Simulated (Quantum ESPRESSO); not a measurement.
# CsBr (caesium chloride type): gap and tunnelling decay against the lattice constant, part 3 of 4

Aim: the equilibrium lattice constant of CsBr (caesium chloride type), and how gap and tunnelling decay along [001] change around it.

Quantum ESPRESSO 7.5; plane-wave DFT, PBE, GBRV ultrasoft pseudopotentials.

So far: Set-up; Ground state, a = 4.056 Å; Complex bands with pwcond.x, a = 4.056 Å; Self-consistent run, a = 4.186 Å.

The structure was built from a prototype and need not be the compound's stable phase.

## Step 5: Complex band structure, a = 4.186 Å

Level of this step: complex band structure by pwcond; plane-wave DFT, PBE, GBRV ultrasoft pseudopotentials (Quantum ESPRESSO).

Input file a1.cbs.in:

```
&inputcond
  outdir = './out'
  prefixl = 'a1.scf'
  band_file = 'a1.cbs'
  ikind = 0
  ewind = 4.0
  epsproj = 1e-05
  nz1 = 7
  energy0 = 6.5
  denergy = -0.25
/
3
  0.00000000 0.00000000 1.00000000
  0.50000000 0.00000000 1.00000000
  0.50000000 0.50000000 1.00000000
31
```

Launch:

```sh
> OMP_NUM_THREADS=1 mpirun -n 2 pwcond.x -in a1.cbs.in > a1.cbs.out
```

Output:

```text
[banner, memory and clock lines left out]
Program PWCOND v.7.5 starts
[citation notice left out]

[...]
./out/a1.scf.save/

     IMPORTANT: XC functional enforced from input :
     Exchange-correlation= PBE
                           (   1   4   3   4   0   0   0)
     Any further DFT definition will be discarded
     Please, verify this is what you really want

     Reading collected, re-writing distributed wavefunctions

===== INPUT FILE containing the left lead =====

     GEOMETRY:

     lattice parameter (alat)  =       7.9104  a.u.
[...]
-0.2384879  -0.0000000  -0.7500000
 Left moving states:
   k1(2pi/a)   k2(2pi/a)   E-Ef (eV)
   0.1418397  -0.0000000  -0.7500000
   0.1418835  -0.0000000  -0.7500000
   0.2384878  -0.0000000  -0.7500000

---  E-Ef =   -1.0000000  k =    0.5000000   0.5000000
---  ie =         31  ik =          3
 Nchannels of the left tip =            3
 Right moving states:
   k1(2pi/a)   k2(2pi/a)   E-Ef (eV)
  -0.2526238  -0.0000000  -1.0000000
  -0.2526512  -0.0000000  -1.0000000
  -0.3032937  -0.0000000  -1.0000000
 Left moving states:
   k1(2pi/a)   k2(2pi/a)   E-Ef (eV)
   0.2526238  -0.0000000  -1.0000000
   0.2526512  -0.0000000  -1.0000000
   0.3032936  -0.0000000  -1.0000000

[...]
```

Elapsed: 86 s, on 2 MPI ranks of Intel Xeon Platinum 8259CL at 2.50GHz (Skylake/Cascade Lake), shared host; peak memory 0.18 GiB.

Read from the output:

- peak of the smallest κ at the zone centre: 0.314 Å⁻¹
- peak of the smallest κ at (1/2, 0): 0.52 Å⁻¹
- peak of the smallest κ at (1/2, 1/2): 0.344 Å⁻¹

K across = (0, 0) in the cell's reciprocal vectors; values within 0.0025 1/Å of each other count once, columns are sorted by size at each energy, a dash where no further value was kept. Table of Im kz of the slowest decaying states by energy, zero at the highest filled level of the SCF mesh:

```csv
energy (eV),decay 1 (Å⁻¹),decay 2 (Å⁻¹),decay 3 (Å⁻¹)
-1.00,0.574,0.59,1.30
-0.75,0.498,0.584,1.27
-0.50,0.376,0.578,1.25
-0.25,0.57,1.22,1.26
0.00,0.015,0.021,0.561
0.25,0.158,0.423,0.552
0.50,0.212,0.542,0.564
0.75,0.247,0.531,0.667
1.00,0.272,0.519,0.764
1.25,0.289,0.506,0.908
1.50,0.301,0.492,0.913
1.75,0.309,0.477,0.915
2.00,0.313,0.461,0.914
2.25,0.314,0.444,0.879
2.50,0.312,0.425,0.837
3.00,0.298,0.382,0.745
3.25,0.286,0.358,0.694
3.50,0.271,0.331,0.639
3.75,0.251,0.3,0.578
4.00,0.226,0.265,0.509
4.25,0.193,0.223,0.427
4.50,0.148,0.169,0.324
4.75,0.065,0.083,0.159
5.00,0.795,1.19,1.20
5.25,0.778,1.16,1.18
5.50,0.76,1.13,1.15
5.75,0.74,1.09,1.12
6.00,0.079,0.719,1.05
6.25,0.159,0.697,1.02
6.50,0.191,0.674,0.979
```

## Step 6: SCF with pw.x, a = 4.315 Å

Input file a2.scf.in:

```
&control
  prefix = 'a2.scf'
  outdir = './out'
  pseudo_dir = './pseudo'
  calculation = 'scf'
  tprnfor = .true.
/
&system
  ibrav = 0
  nat = 2
  ntyp = 2
  ecutwfc = 40
  ecutrho = 200
  occupations = 'fixed'
  nbnd = 12
/
&electrons
  conv_thr = 1e-09
  mixing_beta = 0.6
  electron_maxstep = 120
/
ATOMIC_SPECIES
  Cs  132.9055  cs_pbe_v1.uspp.F.UPF
  Br  79.9040  br_pbe_v1.4.uspp.F.UPF
CELL_PARAMETERS angstrom
  4.31500000000000 0.00000000000000 0.00000000000000
  0.00000000000000 4.31500000000000 0.00000000000000
  0.00000000000000 0.00000000000000 4.31500000000000
ATOMIC_POSITIONS crystal
  Cs  0.000000000000 0.000000000000 0.000000000000
  Br  0.500000000000 0.500000000000 0.500000000000
K_POINTS automatic
  6 6 6 0 0 0
```

Launch:

```sh
> OMP_NUM_THREADS=1 mpirun -n 2 pw.x -nk 2 -in a2.scf.in > a2.scf.out
```

Output:

```text
[banner, memory and clock lines left out]
Program PWSCF v.7.5 starts
[...]
Message from routine setup:
[...]
number of electrons       =        16.00
     number of Kohn-Sham states=           12
     kinetic-energy cutoff     =      40.0000  Ry
     charge density cutoff     =     200.0000  Ry
[...]
number of k points=    20
[...]
Dense  grid:    25725 G-vectors     FFT dimensions: (  40,  40,  40)
[...]
Starting wfcs are   17 randomized atomic wfcs
[...]
estimated scf accuracy    <       0.05291381 Ry
[...]
estimated scf accuracy    <       0.00614794 Ry
[...]
estimated scf accuracy    <       0.00039832 Ry
[...]
estimated scf accuracy    <       0.00000957 Ry
[...]
estimated scf accuracy    <       0.00000034 Ry
[...]
estimated scf accuracy    <          1.8E-09 Ry
[...]
highest occupied, lowest unoccupied level (ev):     2.9413    7.3934
!    total energy              =    -110.17205814 Ry
     estimated scf accuracy    <          2.4E-10 Ry
[...]
one-electron contribution =      -5.13332575 Ry
     hartree contribution      =       9.06666334 Ry
     xc contribution           =     -56.47933361 Ry
     ewald contribution        =     -57.62606211 Ry
     convergence has been achieved in   7 iterations
[...]
Total force =     0.000000     Total SCF correction =     0.000000
[...]
```

It took 8.1 s on 2 MPI ranks; peak memory 0.19 GiB.

Numbers from this step:

```
free energy                          : -1498.9672 eV
valence top, on the run's zero       : 2.941 eV
conduction bottom, on the run's zero : 7.393 eV
gap by band count                    : 4.452 eV
```

The run needed 7 iterations to bring the estimated error under 1e-09 Ry.

## Step 7: Complex band structure, a = 4.315 Å

a2.cbs.in is the input of step 5 with these lines changed:

```diff
@@ -2,4 +2,4 @@
   outdir = './out'
-  prefixl = 'a1.scf'
-  band_file = 'a1.cbs'
+  prefixl = 'a2.scf'
+  band_file = 'a2.cbs'
   ikind = 0
```

Launch:

```sh
> OMP_NUM_THREADS=1 mpirun -n 2 pwcond.x -in a2.cbs.in > a2.cbs.out
```

Output:

```text
[banner, memory and clock lines left out]
Program PWCOND v.7.5 starts
[citation notice left out]

[...]
./out/a2.scf.save/

     IMPORTANT: XC functional enforced from input :
     Exchange-correlation= PBE
                           (   1   4   3   4   0   0   0)
     Any further DFT definition will be discarded
     Please, verify this is what you really want

     Reading collected, re-writing distributed wavefunctions

===== INPUT FILE containing the left lead =====

     GEOMETRY:

     lattice parameter (alat)  =       8.1542  a.u.
[...]
-0.2855941  -0.0000000  -0.7500000
 Left moving states:
   k1(2pi/a)   k2(2pi/a)   E-Ef (eV)
   0.1925494  -0.0000000  -0.7500000
   0.1925494  -0.0000000  -0.7500000
   0.2855941  -0.0000000  -0.7500000

---  E-Ef =   -1.0000000  k =    0.5000000   0.5000000
---  ie =         31  ik =          3
 Nchannels of the left tip =            3
 Right moving states:
   k1(2pi/a)   k2(2pi/a)   E-Ef (eV)
  -0.3420528  -0.0000000  -1.0000000
  -0.3420528  -0.0000000  -1.0000000
  -0.3797387  -0.0000000  -1.0000000
 Left moving states:
   k1(2pi/a)   k2(2pi/a)   E-Ef (eV)
   0.3420528  -0.0000000  -1.0000000
   0.3420528  -0.0000000  -1.0000000
   0.3797387  -0.0000000  -1.0000000

[...]
```

Wall time 1.7 min (2 MPI ranks); peak memory 0.16 GiB; 3.3 min of CPU time.

Numbers from this step:

| Item | Value |
| --- | --- |
| peak of the smallest κ at the zone centre | 0.316 Å⁻¹ |
| energy of the peak at the zone centre | 2 eV |
| peak of the smallest κ at (1/2, 0) | 0.521 Å⁻¹ |
| peak of the smallest κ at (1/2, 1/2) | 0.358 Å⁻¹ |

K across = (0, 0) in the cell's reciprocal vectors; values within 0.0025 1/Å of each other count once, columns are sorted by size at each energy, a dash where no further value was kept. The Im kz of the slowest decaying states by energy, zero at the highest filled level of the SCF mesh:

```csv
energy (eV),decay 1 (Å⁻¹),decay 2 (Å⁻¹),decay 3 (Å⁻¹)
-1.00,0.613,0.646,1.32
-0.75,0.578,0.606,1.29
-0.50,0.474,0.599,1.26
-0.25,0.237,0.591,1.23
0.00,0.023,0.06,0.582
0.25,0.166,0.479,0.572
0.50,0.222,0.562,0.633
0.75,0.257,0.55,0.757
1.00,0.281,0.538,0.906
1.25,0.297,0.525,0.915
1.50,0.308,0.511,0.92
1.75,0.314,0.495,0.921
2.00,0.316,0.479,0.92
2.25,0.315,0.461,0.902
2.50,0.31,0.443,0.861
3.00,0.289,0.4,0.772
3.25,0.272,0.376,0.723
3.50,0.25,0.35,0.67
3.75,0.221,0.321,0.612
4.00,0.183,0.288,0.548
4.25,0.125,0.25,0.473
4.50,0.202,0.382,0.823
4.75,0.137,0.258,0.807
5.00,0.79,1.16,1.16
5.25,0.771,1.13,2.18
5.50,0.752,1.09,1.1
5.75,0.731,1.06,1.07
6.00,0.082,0.709,1.02
6.25,0.167,0.685,0.982
6.50,0.201,0.66,0.941
```

K across = (1/2, 0) in the cell's reciprocal vectors; values within 0.0025 1/Å of each other count once, columns are sorted by size at each energy, a dash where no further value was kept. Im kz of the slowest decaying states against energy, zero at the highest filled level of the SCF mesh:

```csv
energy (eV),decay 1 (Å⁻¹),decay 2 (Å⁻¹),decay 3 (Å⁻¹)
-1.00,0.6,0.747,0.903
-0.75,0.372,0.653,0.671
-0.50,0.143,0.519,0.708
-0.25,0.25,0.294,0.724
0.00,0.022,0.265,0.374
0.25,0.361,0.426,0.732
0.50,0.415,0.466,0.534
0.75,0.449,0.494,0.595
1.00,0.473,0.514,0.634
1.25,0.491,0.527,0.66
1.50,0.503,0.536,0.665
1.75,0.511,0.54,0.646
2.00,0.517,0.54,0.627
2.25,0.52,0.537,0.607
2.50,0.521,0.53,0.588
3.00,0.506,0.518,0.548
3.25,0.49,0.514,0.527
3.50,0.47,0.505,0.508
3.75,0.446,0.482,0.502
4.00,0.417,0.458,0.47
4.25,0.383,0.432,0.485
4.50,0.341,0.39,0.404
4.75,0.287,0.341,0.373
5.00,0.213,0.281,0.339
5.25,0.059,0.201,0.299
5.50,0.018,0.249,0.42
5.75,0.176,0.403,0.476
6.00,0.384,0.439,0.445
6.25,0.129,0.363,0.397
6.50,0.155,0.339,0.345
```

K across = (1/2, 1/2) in the cell's reciprocal vectors; values within 0.0025 1/Å of each other count once, columns are sorted by size at each energy, a dash where no further value was kept. The Im kz of the slowest decaying states by energy, zero at the highest filled level of the SCF mesh:

```csv
energy (eV),decay 1 (Å⁻¹),decay 2 (Å⁻¹),decay 3 (Å⁻¹)
-1.00,0.599,1.48,1.96
-0.75,0.594,1.46,1.94
-0.50,0.155,0.588,1.44
-0.25,0.316,0.582,1.42
0.00,0.014,0.401,0.575
0.25,0.18,0.459,0.567
0.50,0.241,0.504,0.558
0.75,0.279,0.539,0.548
1.00,0.307,0.538,0.568
1.25,0.326,0.526,0.593
1.50,0.34,0.514,0.614
1.75,0.349,0.501,0.632
2.00,0.355,0.487,0.648
2.25,0.358,0.471,0.662
2.50,0.357,0.455,0.675
2.75,0.355,0.437,0.687
3.00,0.349,0.418,0.698
3.25,0.341,0.397,0.709
3.50,0.331,0.374,0.722
3.75,0.318,0.349,0.737
4.00,0.302,0.322,0.765
4.25,0.282,0.29,0.793
4.50,0.254,0.258,0.774
4.75,0.21,0.229,0.753
5.00,0.152,0.191,0.73
5.25,0.04,0.138,0.706
5.50,0.014,0.679,1.39
5.75,0.65,1.37,1.39
6.00,0.618,1.34,1.36
6.25,0.582,1.31,1.33
6.50,0.54,1.28,1.29
```

## Step 8: SCF with pw.x, a = 4.445 Å

a3.scf.in is the input of step 6 with these lines changed:

```diff
@@ -1,3 +1,3 @@
 &control
-  prefix = 'a2.scf'
+  prefix = 'a3.scf'
   outdir = './out'
@@ -25,5 +25,5 @@
 CELL_PARAMETERS angstrom
-  4.31500000000000 0.00000000000000 0.00000000000000
-  0.00000000000000 4.31500000000000 0.00000000000000
-  0.00000000000000 0.00000000000000 4.31500000000000
+  4.44500000000000 0.00000000000000 0.00000000000000
+  0.00000000000000 4.44500000000000 0.00000000000000
+  0.00000000000000 0.00000000000000 4.44500000000000
 ATOMIC_POSITIONS crystal
```

Launch:

```sh
> OMP_NUM_THREADS=1 mpirun -n 2 pw.x -nk 2 -in a3.scf.in > a3.scf.out
```

Output:

```text
[banner, memory and clock lines left out]
Program PWSCF v.7.5 starts
[...]
Message from routine setup:
[...]
number of electrons       =        16.00
     number of Kohn-Sham states=           12
     kinetic-energy cutoff     =      40.0000  Ry
     charge density cutoff     =     200.0000  Ry
[...]
number of k points=    20
[...]
Dense  grid:    28353 G-vectors     FFT dimensions: (  40,  40,  40)
[...]
Starting wfcs are   17 randomized atomic wfcs
[...]
estimated scf accuracy    <       0.05876715 Ry
[...]
estimated scf accuracy    <       0.00736079 Ry
[...]
estimated scf accuracy    <       0.00046610 Ry
[...]
estimated scf accuracy    <       0.00000790 Ry
[...]
estimated scf accuracy    <       0.00000039 Ry
[...]
estimated scf accuracy    <          1.8E-09 Ry
[...]
highest occupied, lowest unoccupied level (ev):     2.2674    6.3896
!    total energy              =    -110.17229155 Ry
     estimated scf accuracy    <          2.0E-10 Ry
[...]
one-electron contribution =      -7.67205408 Ry
     hartree contribution      =       9.88530533 Ry
     xc contribution           =     -56.44483235 Ry
     ewald contribution        =     -55.94071046 Ry
     convergence has been achieved in   7 iterations
[...]
Total force =     0.000000     Total SCF correction =     0.000000
[...]
```

Elapsed: 8.2 s, on 2 MPI ranks; peak memory 0.22 GiB; 16 s of CPU time.

Numbers from this step:

* free energy: -1498.9704 eV
* valence top, on the run's zero: 2.267 eV
* conduction bottom, on the run's zero: 6.390 eV
* gap by band count: 4.122 eV

## Step 9: Complex band structure, a = 4.445 Å

a3.cbs.in is the input of step 7 with these lines changed:

```diff
@@ -2,4 +2,4 @@
   outdir = './out'
-  prefixl = 'a2.scf'
-  band_file = 'a2.cbs'
+  prefixl = 'a3.scf'
+  band_file = 'a3.cbs'
   ikind = 0
```

Launch:

```sh
> OMP_NUM_THREADS=1 mpirun -n 2 pwcond.x -in a3.cbs.in > a3.cbs.out
```

Output:

```text
[banner, memory and clock lines left out]
Program PWCOND v.7.5 starts
[citation notice left out]

[...]
./out/a3.scf.save/

     IMPORTANT: XC functional enforced from input :
     Exchange-correlation= PBE
                           (   1   4   3   4   0   0   0)
     Any further DFT definition will be discarded
     Please, verify this is what you really want

     Check: negative core charge=   -0.000001
     Reading collected, re-writing distributed wavefunctions

===== INPUT FILE containing the left lead =====

     GEOMETRY:

[...]
---  ie =         30  ik =          3
 Nchannels of the left tip =            3
 Right moving states:
   k1(2pi/a)   k2(2pi/a)   E-Ef (eV)
  -0.2483759  -0.0000000  -0.7500000
  -0.2483759  -0.0000000  -0.7500000
  -0.3333512  -0.0000000  -0.7500000
 Left moving states:
   k1(2pi/a)   k2(2pi/a)   E-Ef (eV)
   0.2483759  -0.0000000  -0.7500000
   0.2483759  -0.0000000  -0.7500000
   0.3333512  -0.0000000  -0.7500000

---  E-Ef =   -1.0000000  k =    0.5000000   0.5000000
---  ie =         31  ik =          3
 Nchannels of the left tip =            0
 Right moving states:
   k1(2pi/a)   k2(2pi/a)   E-Ef (eV)
 Left moving states:
   k1(2pi/a)   k2(2pi/a)   E-Ef (eV)

[...]
```

Run time: 1.8 min. Hardware: 2 MPI ranks; peak memory 0.16 GiB; 3.5 min of CPU time.

Numbers from this step:

- peak of the smallest κ at the zone centre: 0.319 Å⁻¹
- energy of the peak at the zone centre: 1.75 eV
- peak of the smallest κ at (1/2, 0): 0.52 Å⁻¹
- peak of the smallest κ at (1/2, 1/2): 0.371 Å⁻¹

K across = (0, 0) in the cell's reciprocal vectors; values within 0.0025 1/Å of each other count once, columns are sorted by size at each energy, a dash where no further value was kept. Table of Im kz of the slowest decaying states by energy, zero at the highest filled level of the SCF mesh:

```csv
energy (eV),decay 1 (Å⁻¹),decay 2 (Å⁻¹),decay 3 (Å⁻¹)
-1.00,0.633,0.703,1.30
-0.75,0.625,0.64,1.26
-0.25,0.332,0.609,1.19
0.00,0.065,0.215,0.599
0.50,0.236,0.577,0.735
0.75,0.269,0.566,0.9
1.25,0.306,0.539,0.922
1.50,0.315,0.524,0.925
1.75,0.319,0.509,0.925
2.25,0.313,0.474,0.913
2.50,0.304,0.455,0.872
3.00,0.273,0.413,0.785
3.25,0.248,0.39,0.737
3.75,0.172,0.336,0.628
4.00,0.101,0.304,0.565
4.25,0.266,0.492,0.832
4.75,0.158,0.289,0.798
5.00,0.78,1.11,1.13
5.50,0.739,1.05,1.06
5.75,0.717,1.02,1.02
6.25,0.187,0.667,0.938
6.50,0.217,0.639,0.895
```

(Part 3 of 4 ends here.)

[Logs are printed without paths, hosts, clocks, repeated set-up lines and the standing remarks that a program may print on its own settings, such as how far it seeks lower states.]

[Hosts, paths, dates, database ids (printed as entryN), source tags and the programs' standing remarks are cut or masked in the printed files.]

[Maps of the electrostatic potential energy from the unnamed code leave out the sawtooth potential of an applied field or a dipole correction, so their vacuum need not be flat; planar profiles and work functions include it.]
